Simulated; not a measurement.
## I(V) of V(100) / 2 layers MgO / V(100)

How does V(100) / 2 layers MgO / V(100) conduct as the bias rises, and where does the voltage fall?

Method: plane-wave DFT, PBE+D3(BJ), PAW files; relaxation of a short slab with its lowest layers held; PAW set soft_1, in the first sound run; inputs show where later runs differ.

## 1. Starting point

The cell holds 12 atoms: 8 V, 2 O and 2 Mg. Its edges and angles: a = 3.026 Å, b = 3.026 Å, c = 30.531 Å, α = 90.0°, β = 90.0°, γ = 90.0°. It derives from MgO and V. Vacuum lies along c.

## 2. Relaxing the junction's middle

The distances at the junction aren't known in advance. A short slab of four layers a side finds them cheaply; its lowest layers are held. D3(BJ) dispersion is added in case the barrier binds weakly; it also acts between the metal's atoms, where it tends to overbind.

input.yaml

```yaml
crystal:
  lattice:
    - [3.026, 0.0, 0.0]
    - [0.0, 3.026, 0.0]
    - [0.0, 0.0, 30.5314186827]
  atoms:
    - { symbol: V, position: [0.5, 0.5, 0.1965188733] }
    - { symbol: V, position: [0.0, 0.0, 0.2460743825] }
    - { symbol: V, position: [0.5, 0.5, 0.2956298917] }
    - { symbol: V, position: [0.0, 0.0, 0.345185401] }
    - { symbol: O, position: [0.0, 0.0, 0.4169244989] }
    - { symbol: Mg, position: [0.5, 0.5, 0.4169244989] }
    - { symbol: O, position: [0.5, 0.5, 0.4848160644] }
    - { symbol: Mg, position: [0.0, 0.0, 0.4848160644] }
    - { symbol: V, position: [0.5, 0.5, 0.5565551624] }
    - { symbol: V, position: [0.0, 0.0, 0.6061106716] }
    - { symbol: V, position: [0.5, 0.5, 0.6556661808] }
    - { symbol: V, position: [0.0, 0.0, 0.70522169] }
kpoints:
  mp_grid: { grid: [8, 8, 1] }
hamiltonian:
  xc: pbe
  dispersion: d3bj
  pseudopotentials: { kind: paw, paw: { folder: soft_1 } }
scf:
  occupations: { method: fermi_dirac, width: 0.1 }
relax:
  f_tol: 0.03
  max_steps: 80
  constraints: [{ sites: [0, 1] }]
output:
  write_potential: true
  write_density: true
  volumetric_format: npy
```

Started as:

```bash
$ dft run input.yaml --threads 4 --pin off --max-ram 15360MiB --backend cpu --events-out ev --progress --plain --runs-dir out
```

Numbers of over 12 decimals in the logs are rounded to 6 here.

Log:

```text
Warning: crystal.symmetry: narrowed to the stabiliser of the relax constraints — unitary ops 16 → 8; lowered at sites 0, 1, 10, 11 (the operations that carried what is held of a site onto what its image site leaves free; the constrained walk keeps no symmetry that its constraints do not admit)
Engine: dft, aarch64-unknown-linux-gnu
Pseudopotentials: kind: paw
Pseudopotential: V, paw, valence charge 13, recommended cutoff 420 eV (normal), soft_1/V.paw
Pseudopotential: O, paw, valence charge 6, recommended cutoff 420 eV (normal), soft_1/O.paw
Pseudopotential: Mg, paw, valence charge 10, recommended cutoff 420 eV (normal), soft_1/Mg.paw
Functional definition: PBE
  parameter kappa = 0.804
  parameter beta = 0.066725
  exchange = pbe_x(kappa = kappa, mu = beta*pi^2/3)
  correlation = pbe_c(beta = beta)
Crystal: 12 atoms, lattice volume = 279.566 Å³
Basis set: ecut = 420 eV, 5367 PW (Γ), exchange–correlation on 48×48×432 points (8 copies of the dense FFT grid, shifted against one another)
Bands: 82, of which v1, the nominal top of the filled ones, is band 68 counted from 1 (67 counted from 0)
Symmetry: 8 space group operations
k-points: 15 of 64
Non-local potential: V, projectors of the file, l = 0: 3, l = 1: 2, l = 2: 3, l = 3: 1
Non-local potential: O, projectors of the file, l = 0: 2, l = 1: 2, l = 2: 1
Non-local potential: Mg, projectors of the file, l = 0: 3, l = 1: 2, l = 2: 1
PAW form: soft (Blöchl's): semilocal exchange-correlation on the pseudo side does not see the compensation charge
PAW one-centre angular grid: V, 590 points (default); XC on 64 Gauss nodes
PAW one-centre angular grid: O, 110 points (default); XC on 64 Gauss nodes
PAW one-centre angular grid: Mg, 110 points (default); XC on 64 Gauss nodes
Initial density: superposition of atomic densities (neutral atoms: chi_scale 0, normalization atom)
Initial wavefunctions: pseudopotential atomic-orbital guess
Functional: x = pbe(κ = 0.804, μ = 0.219515), c = pbe(β = 0.066725)
SCF iter   1: F=—  HF=-28300.573771 eV  |F-HF|=—  |Δ(HF+E_count)|=         —  Δρ=1.22e-1  dr2=1.59e2  ethr=3.10e-3  ⟨swp⟩=8.1  Hψ=5655  notcnv=0
preconditioner: auto → LDOS  [metal: Δε(μ)=0.078 eV  Ē_g=5.553 eV  σ=0.100 eV  W_gap=0.19  n_scr=74 (ndim 8)  ℏωp=16.6 eV  f_vac=0.376  D(μ)=8.86/eV (n_scr^D=66)  β→1.0]
SCF iter   2: F=—  HF=-28336.782154 eV  |F-HF|=—  |Δ(HF+E_count)|=    3.62e1  Δρ=2.70e-1  dr2=2.88e3  ethr=3.10e-3  ⟨swp⟩=15.4  Hψ=12855  notcnv=0  defer=3  recentre
SCF iter   3: F=—  HF=-28291.117080 eV  |F-HF|=—  |Δ(HF+E_count)|=    4.57e1  Δρ=6.62e-2  dr2=8.46e1  ethr=3.10e-3  ⟨swp⟩=12.0  Hψ=6513  notcnv=1  defer=6
SCF iter   4: F=—  HF=-28290.902856 eV  |F-HF|=—  |Δ(HF+E_count)|=   2.14e-1  Δρ=2.05e-2  dr2=2.75e1  ethr=3.10e-3  ⟨swp⟩=7.9  Hψ=3479  notcnv=0  defer=26
SCF iter   5: F=—  HF=-28289.806695 eV  |F-HF|=—  |Δ(HF+E_count)|=    1.10e0  Δρ=1.03e-2  dr2=9.09e0  ethr=3.10e-3  ⟨swp⟩=5.3  Hψ=2223  notcnv=0  defer=14
SCF iter   6: F=—  HF=-28288.078237 eV  |F-HF|=—  |Δ(HF+E_count)|=    1.73e0  Δρ=9.16e-3  dr2=1.35e0  ethr=3.10e-3  ⟨swp⟩=5.3  Hψ=2231  notcnv=0  defer=7
SCF iter   7: F=—  HF=-28287.674600 eV  |F-HF|=—  |Δ(HF+E_count)|=   4.04e-1  Δρ=7.89e-3  dr2=1.18e0  ethr=9.89e-4  ⟨swp⟩=7.5  Hψ=2691  notcnv=0  defer=5
SCF iter   8: F=—  HF=-28287.588712 eV  |F-HF|=—  |Δ(HF+E_count)|=   8.59e-2  Δρ=3.50e-3  dr2=2.88e-1  ethr=8.71e-4  ⟨swp⟩=2.9  Hψ=1712  notcnv=0  defer=2
SCF iter   9: F=—  HF=-28287.583583 eV  |F-HF|=—  |Δ(HF+E_count)|=   5.13e-3  Δρ=2.60e-3  dr2=1.75e-1  ethr=2.12e-4  ⟨swp⟩=1.8  Hψ=1422  notcnv=0
SCF iter  10: F=—  HF=-28287.574478 eV  |F-HF|=—  |Δ(HF+E_count)|=   9.11e-3  Δρ=1.04e-3  dr2=2.88e-2  ethr=1.28e-4  ⟨swp⟩=2.1  Hψ=1424  notcnv=0
SCF iter  11: F=—  HF=-28287.574659 eV  |F-HF|=—  |Δ(HF+E_count)|=   1.81e-4  Δρ=1.12e-3  dr2=9.83e-3  ethr=2.12e-5  ⟨swp⟩=2.0  Hψ=1695  notcnv=0
SCF iter  12: F=—  HF=-28287.574355 eV  |F-HF|=—  |Δ(HF+E_count)|=   3.03e-4  Δρ=2.79e-4  dr2=3.00e-3  ethr=7.23e-6  ⟨swp⟩=2.0  Hψ=1643  notcnv=0
SCF iter  13: F=—  HF=-28287.574274 eV  |F-HF|=—  |Δ(HF+E_count)|=   8.14e-5  Δρ=1.45e-4  dr2=1.02e-3  ethr=2.21e-6  ⟨swp⟩=1.9  Hψ=1397  notcnv=0
SCF iter  14: F=-28287.574215 eV  HF=-28287.574218 eV  |F-HF|=2.88e-6  |Δ(HF+E_count)|=   5.62e-5  Δρ=2.66e-5  dr2=7.60e-6  ethr=1.65e-8  ⟨swp⟩=16.8  Hψ=13678  notcnv=0
SCF 1 converged in 14 iterations: F = -28287.574215 eV  dr2 = 7.60e-6
  Residual-converged pass: ⟨swp⟩=1.0  Hψ=1290  notcnv=0  max |occ|·‖R‖ = 7.1e-9 eV (tolerance 1.0e-8 eV)  dr2=7.60e-6  dr2_onsite=1.55e-7  max |Δocc| = 8.5e-11
  greatest PAW one-centre occupation: 1.000 electrons in one spin orbital (limit 2), on the Mg atom at site 5 (counted from 0), in its partial waves of l = 0
relax step   1: F+E_penalty+E_count = -28287.57421463 eV  Δ(F+E_penalty+E_count) = +0.000e0 eV  max|allowed force component| = 1.126e0 eV/Å  Δτ_max = 0.0000 Å  (14 SCF iters, dr2 threshold 2.25e-5 eV, accepted)
Initial density: handed on by an earlier stage of this run
Initial wavefunctions: those handed on with the density
SCF iter   1: F=—  HF=-28288.046397 eV  |F-HF|=—  |Δ(HF+E_count)|=         —  Δρ=2.55e-2  dr2=1.68e1  ethr=3.10e-3  ⟨swp⟩=8.7  Hψ=3844  notcnv=0
preconditioner: auto → LDOS  [metal: Δε(μ)=0.012 eV  Ē_g=4.936 eV  σ=0.100 eV  W_gap=0.03  n_scr=74 (ndim 8)  ℏωp=16.6 eV  f_vac=0.395  D(μ)=16.16/eV (n_scr^D=182)  β→1.0]
SCF iter   2: F=—  HF=-28287.916587 eV  |F-HF|=—  |Δ(HF+E_count)|=   1.30e-1  Δρ=1.70e-2  dr2=2.77e0  ethr=3.10e-3  ⟨swp⟩=2.3  Hψ=1609  notcnv=0
SCF iter   3: F=—  HF=-28287.831546 eV  |F-HF|=—  |Δ(HF+E_count)|=   8.50e-2  Δρ=3.08e-3  dr2=1.03e-1  ethr=2.04e-3  ⟨swp⟩=2.1  Hψ=1502  notcnv=0
SCF iter   4: F=—  HF=-28287.831540 eV  |F-HF|=—  |Δ(HF+E_count)|=   5.41e-6  Δρ=1.26e-3  dr2=2.55e-2  ethr=7.54e-5  ⟨swp⟩=2.1  Hψ=1617  notcnv=0
SCF iter   5: F=—  HF=-28287.831422 eV  |F-HF|=—  |Δ(HF+E_count)|=   1.18e-4  Δρ=4.06e-4  dr2=2.54e-3  ethr=1.87e-5  ⟨swp⟩=2.0  Hψ=1463  notcnv=0
SCF iter   6: F=—  HF=-28287.831462 eV  |F-HF|=—  |Δ(HF+E_count)|=   3.94e-5  Δρ=1.91e-4  dr2=2.04e-4  ethr=1.87e-6  ⟨swp⟩=2.0  Hψ=1609  notcnv=0
SCF iter   7: F=-28287.831407 eV  HF=-28287.831456 eV  |F-HF|=4.86e-5  |Δ(HF+E_count)|=   5.96e-6  Δρ=8.93e-5  dr2=6.82e-5  ethr=5.82e-8  ⟨swp⟩=12.7  Hψ=11881  notcnv=0
SCF 2 converged in 7 iterations: F = -28287.831407 eV  dr2 = 6.82e-5
  Residual-converged pass: ⟨swp⟩=1.0  Hψ=1290  notcnv=0  max |occ|·‖R‖ = 7.0e-9 eV (tolerance 1.0e-8 eV)  dr2=6.82e-5  dr2_onsite=3.12e-6  max |Δocc| = 6.4e-11
  greatest PAW one-centre occupation: 1.000 electrons in one spin orbital (limit 2), on the Mg atom at site 7 (counted from 0), in its partial waves of l = 0
relax step   2: F+E_penalty+E_count = -28287.83140710 eV  Δ(F+E_penalty+E_count) = -2.572e-1 eV  max|allowed force component| = 6.143e-1 eV/Å  Δτ_max = 0.1947 Å  (7 SCF iters, dr2 threshold 7.92e-5 eV, accepted)
SCF iter   1: F=—  HF=-28288.331475 eV  |F-HF|=—  |Δ(HF+E_count)|=         —  Δρ=3.24e-2  dr2=2.79e1  ethr=3.10e-3  ⟨swp⟩=4.7  Hψ=3088  notcnv=0
preconditioner: auto → LDOS  [metal: Δε(μ)=0.015 eV  Ē_g=4.924 eV  σ=0.100 eV  W_gap=0.04  n_scr=74 (ndim 8)  ℏωp=16.6 eV  f_vac=0.401  D(μ)=15.29/eV (n_scr^D=166)  β→1.0]
SCF iter   2: F=—  HF=-28288.083511 eV  |F-HF|=—  |Δ(HF+E_count)|=   2.48e-1  Δρ=1.55e-2  dr2=1.88e0  ethr=3.10e-3  ⟨swp⟩=2.3  Hψ=1596  notcnv=0
SCF iter   3: F=—  HF=-28288.030463 eV  |F-HF|=—  |Δ(HF+E_count)|=   5.30e-2  Δρ=7.87e-3  dr2=3.81e-1  ethr=1.39e-3  ⟨swp⟩=2.4  Hψ=1602  notcnv=0
SCF iter   4: F=—  HF=-28288.014308 eV  |F-HF|=—  |Δ(HF+E_count)|=   1.62e-2  Δρ=1.97e-3  dr2=4.98e-2  ethr=2.80e-4  ⟨swp⟩=1.9  Hψ=1621  notcnv=0
SCF iter   5: F=—  HF=-28288.014077 eV  |F-HF|=—  |Δ(HF+E_count)|=   2.32e-4  Δρ=5.64e-4  dr2=3.56e-3  ethr=3.66e-5  ⟨swp⟩=2.0  Hψ=1489  notcnv=0
SCF iter   6: F=—  HF=-28288.014691 eV  |F-HF|=—  |Δ(HF+E_count)|=   6.15e-4  Δρ=2.08e-4  dr2=2.56e-4  ethr=2.62e-6  ⟨swp⟩=2.0  Hψ=1610  notcnv=0
SCF iter   7: F=—  HF=-28288.014690 eV  |F-HF|=—  |Δ(HF+E_count)|=   8.67e-7  Δρ=9.95e-5  dr2=6.20e-5  ethr=1.88e-7  ⟨swp⟩=2.5  Hψ=1719  notcnv=0
SCF iter   8: F=-28288.014682 eV  HF=-28288.014698 eV  |F-HF|=1.67e-5  |Δ(HF+E_count)|=   7.92e-6  Δρ=5.28e-5  dr2=2.02e-5  ethr=1.73e-8  ⟨swp⟩=13.9  Hψ=12215  notcnv=0
SCF 3 converged in 8 iterations: F = -28288.014682 eV  dr2 = 2.02e-5
relax step   3: F+E_penalty+E_count = -28288.01468156 eV  Δ(F+E_penalty+E_count) = -1.833e-1 eV  max|allowed force component| = 2.812e-1 eV/Å  Δτ_max = 0.1944 Å  (8 SCF iters, dr2 threshold 2.36e-5 eV, accepted)
[...]
relax step   4: F+E_penalty+E_count = -28288.14513932 eV  Δ(F+E_penalty+E_count) = -1.305e-1 eV  max|allowed force component| = 2.502e-1 eV/Å  Δτ_max = 0.2000 Å  (10 SCF iters, dr2 threshold 1.66e-5 eV, accepted)
[...]
relax step   5: F+E_penalty+E_count = -28288.24568904 eV  Δ(F+E_penalty+E_count) = -1.005e-1 eV  max|allowed force component| = 1.131e-1 eV/Å  Δτ_max = 0.2000 Å  (9 SCF iters, dr2 threshold 1.31e-5 eV, accepted)
[...]
relax step   6: F+E_penalty+E_count = -28288.29703607 eV  Δ(F+E_penalty+E_count) = -5.135e-2 eV  max|allowed force component| = 5.043e-2 eV/Å  Δτ_max = 0.1926 Å  (10 SCF iters, dr2 threshold 2.62e-6 eV, accepted)
[...]
relax step   7: F+E_penalty+E_count = -28288.30475435 eV  Δ(F+E_penalty+E_count) = -7.718e-3 eV  max|allowed force component| = 5.317e-2 eV/Å  Δτ_max = 0.1215 Å  (11 SCF iters, accepted)
SCF iter   1: F=—  HF=-28288.306763 eV  |F-HF|=—  |Δ(HF+E_count)|=         —  Δρ=2.58e-3  dr2=1.48e-1  ethr=8.15e-4  ⟨swp⟩=2.1  Hψ=1878  notcnv=0
preconditioner: auto → LDOS  [metal: Δε(μ)=0.021 eV  Ē_g=5.094 eV  σ=0.100 eV  W_gap=0.05  n_scr=74 (ndim 8)  ℏωp=16.6 eV  f_vac=0.424  D(μ)=13.93/eV (n_scr^D=140)  β→1.0]
SCF iter   2: F=—  HF=-28288.304933 eV  |F-HF|=—  |Δ(HF+E_count)|=   1.83e-3  Δρ=1.15e-3  dr2=1.14e-2  ethr=1.09e-4  ⟨swp⟩=1.1  Hψ=1427  notcnv=0
SCF iter   3: F=—  HF=-28288.304846 eV  |F-HF|=—  |Δ(HF+E_count)|=   8.64e-5  Δρ=7.25e-4  dr2=4.28e-3  ethr=8.41e-6  ⟨swp⟩=2.0  Hψ=1520  notcnv=0
SCF iter   4: F=—  HF=-28288.304672 eV  |F-HF|=—  |Δ(HF+E_count)|=   1.74e-4  Δρ=1.46e-4  dr2=1.33e-4  ethr=3.15e-6  ⟨swp⟩=2.0  Hψ=1443  notcnv=0
SCF iter   5: F=—  HF=-28288.304678 eV  |F-HF|=—  |Δ(HF+E_count)|=   6.01e-6  Δρ=6.69e-5  dr2=2.37e-5  ethr=9.79e-8  ⟨swp⟩=2.7  Hψ=1669  notcnv=0
SCF iter   6: F=—  HF=-28288.305018 eV  |F-HF|=—  |Δ(HF+E_count)|=   3.40e-4  Δρ=1.82e-5  dr2=2.20e-6  ethr=1.74e-8  ⟨swp⟩=2.3  Hψ=2106  notcnv=0
SCF iter   7: F=—  HF=-28288.305018 eV  |F-HF|=—  |Δ(HF+E_count)|=   4.98e-7  Δρ=6.68e-6  dr2=4.71e-7  ethr=1.62e-9  ⟨swp⟩=2.1  Hψ=1610  notcnv=0
SCF iter   8: F=-28288.305018 eV  HF=-28288.305018 eV  |F-HF|=2.65e-8  |Δ(HF+E_count)|=   1.08e-7  Δρ=2.59e-6  dr2=7.95e-8  ethr=7.35e-11  ⟨swp⟩=9.9  Hψ=9913  notcnv=0
SCF 8 converged in 8 iterations: F = -28288.305018 eV  dr2 = 7.95e-8
relax step   8: F+E_penalty+E_count = -28288.30501840 eV  Δ(F+E_penalty+E_count) = -2.641e-4 eV  max|allowed force component| = 2.109e-2 eV/Å  Δτ_max = 0.0131 Å  (8 SCF iters, accepted)
NSCF: frozen V_eff on 15 k-points
the band table was solved once a step of the walk had ended and its energy, with any forces and stress, was formed, with the checks that follow a solve (5759 applications of the Hamiltonian). They found nothing against the state; the energy, forces and stress were not computed again (output.eigenvalues in the input reference)
WARN: The output density's exchange-correlation potential varies sharply where the density is thin. Do not read a vacuum level from v_tot or v_xc, or from such a field of the output density. On a cell that repeats whose density bears no net charge and no dipole along the vacuum's axis use v_es (v_loc + v_h of the components); under efield.dipole_correction with no amplitude use v_es + v_field, which holds any externa [...]
SCF converged after 8 iterations
Free energy (F): -28288.305018 eV
Harris-Foulkes:  -28288.305018 eV  (|F-HF|=2.65e-8)
Internal energy: -28287.843080 eV  (E = F + TS)
E sigma→0 (E₀):  -28288.074049 eV
Entropy (-TS):   -0.461939 eV (-38.495 meV/atom)
Fermi energy:    6.398695 eV
--- Per-component energies (eV) ---
  E_band       = -3003.513341
  E_kinetic    = 2846.545167
  E_local      = -213877.047146  (includes V_loc(G=0)·N_el)
  E_nonlocal   = 1150.181567
  E_hartree    = 105080.966828
  E_xc         = -1117.259759
  E_vxc        = -1416.301727  (∫ρ·V_xc dr)
  E_paw        = -9930.304395  (= ΣΔE_a)
  E_vpaw       = -1868.748190  (= ΣTr[D̂ρ^β])
  E_aug_tail   = 0.009660  (compensation charges beyond the density's cutoff)
  E_ewald      = 87564.458457
  E_disp       = -5.393459  (pairwise vdW)
  E_smearing   = -0.461939  (= −TS)
  E_closure    = -0.000000  (closes the sum)
  Σ components = -28288.305018   (vs F -28288.305018, Δ=0.00e0)
--- Forces (eV/Å), atoms counted from 1 ---
  atom   1  V      0.00000000     0.00000000     1.01069578
  atom   2  V     -0.00000000     0.00000000    -1.03094886
  atom   3  V      0.00000000     0.00000000     0.00731509
  atom   4  V     -0.00000000     0.00000000     0.02109088
  atom   5  O     -0.00000000     0.00000000    -0.00191763
  atom   6  Mg     0.00000000     0.00000000    -0.00085465
  atom   7  O     -0.00000000     0.00000000     0.00480099
  atom   8  Mg     0.00000000     0.00000000    -0.00842557
  atom   9  V      0.00000000     0.00000000     0.00304346
  atom  10  V     -0.00000000     0.00000000     0.01099988
  atom  11  V      0.00000000     0.00000000    -0.01216450
  atom  12  V     -0.00000000     0.00000000    -0.00372347
  max |Σ_I F_I| component: 8.86e-5 eV/Å
--- Band table (eV; the first three rows and the last of 15) ---
  k-point 0: bands = [... 64 lower, 6.4994, 6.5660, 6.5660, 6.7661, 6.7661, 6.7799, 6.7799, 6.8026, ... 10 higher]
  k-point 1: bands = [... 64 lower, 6.2475, 6.3476, 6.4263, 6.5618, 6.7738, 6.7780, 6.8037, 6.8737, ... 10 higher]
  k-point 2: bands = [... 64 lower, 5.8621, 5.8796, 6.3019, 6.4467, 6.4728, 6.6236, 6.7658, 6.8449, ... 10 higher]
  k-point 14: bands = [... 64 lower, 5.6746, 5.6746, 5.7570, 5.7570, 7.5307, 7.5307, 7.7323, 7.7323, ... 10 higher]
--- Relaxed structure (8 steps of the walk, 8 accepted, 0 SCFs on fresh bases) ---
  F+E_penalty+E_count = -28288.30501840 eV   max|allowed force component| = 2.109e-2 eV/Å
  atoms:
    - { symbol: V, position: [0.5, 0.5, 0.196519] }
    - { symbol: V, position: [0.0, 0.0, 0.246074] }
    - { symbol: V, position: [0.5, 0.5, 0.294696] }
    - { symbol: V, position: [0, 0.0, 0.336318] }
    - { symbol: O, position: [0, 0.0, 0.403538] }
    - { symbol: Mg, position: [0.5, 0.5, 0.400584] }
    - { symbol: O, position: [0.5, 0.5, 0.468929] }
    - { symbol: Mg, position: [0, 0.0, 0.471919] }
    - { symbol: V, position: [0.5, 0.5, 0.535925] }
    - { symbol: V, position: [0, 0.0, 0.577298] }
    - { symbol: V, position: [0.5, 0.5, 0.627587] }
    - { symbol: V, position: [0, 0.0, 0.669588] }
```

The job ended after 1.7 min (4 threads of Arm Neoverse V1, shared host; peak memory 0.92 GiB).

This run has no spin polarisation, although V can carry a moment.

The steps of the relaxation:

```
step  energy less that of the first step (eV)  largest force component (eV/Å)
   1                                   0.0000                          1.1258
   2                                  -0.2572                          0.6143
   3                                  -0.4405                          0.2812
   4                                  -0.5709                          0.2502
   5                                  -0.6715                          0.1131
   6                                  -0.7228                          0.0504
   7                                  -0.7305                          0.0532
   8                                  -0.7308                          0.0211
```

The atoms that moved most (Å):

```
atom     dx     dy      dz  length
 V12  0.000  0.000  -1.088   1.088
 V10  0.000  0.000  -0.880   0.880
 V11  0.000  0.000  -0.857   0.857
  V9  0.000  0.000  -0.630   0.630
 Mg6  0.000  0.000  -0.499   0.499
  O7  0.000  0.000  -0.485   0.485
  O5  0.000  0.000  -0.409   0.409
 Mg8  0.000  0.000  -0.394   0.394
```

The relaxed structure:

```cif
data_structure
_symmetry_space_group_name_H-M 'P 1'
_symmetry_Int_Tables_number 1
_cell_length_a 3.0260
_cell_length_b 3.0260
_cell_length_c 30.5314
_cell_angle_alpha 90.000
_cell_angle_beta 90.000
_cell_angle_gamma 90.000
_cell_volume 279.57
loop_
_atom_site_label
_atom_site_type_symbol
_atom_site_fract_x
_atom_site_fract_y
_atom_site_fract_z
_atom_site_occupancy
V1 V 0.50000 0.50000 0.19652 1
V2 V 0.00000 0.00000 0.24607 1
V3 V 0.50000 0.50000 0.29470 1
V4 V 0.00000 0.00000 0.33632 1
O5 O 0.00000 0.00000 0.40354 1
Mg6 Mg 0.50000 0.50000 0.40058 1
O7 O 0.50000 0.50000 0.46893 1
Mg8 Mg 0.00000 0.00000 0.47192 1
V9 V 0.50000 0.50000 0.53593 1
V10 V 0.00000 0.00000 0.57730 1
V11 V 0.50000 0.50000 0.62759 1
V12 V 0.00000 0.00000 0.66959 1
```

This step gave:

```
free energy             : -28288.3050 eV
energy at zero smearing : -28288.0740 eV
Fermi energy            : 6.399 eV
```

The largest force component on a free atom ends at 0.021 eV/Å, under the tolerance of 0.03, after 8 steps.

(Part 1 of 2 ends here.)

[Logs are printed without paths, hosts, clocks, repeated set-up lines and the standing remarks that a program may print on its own settings, such as how far it seeks lower states.]

[Hosts, paths, dates, database ids (printed as entryN), source tags and the programs' standing remarks are cut or masked in the printed files.]
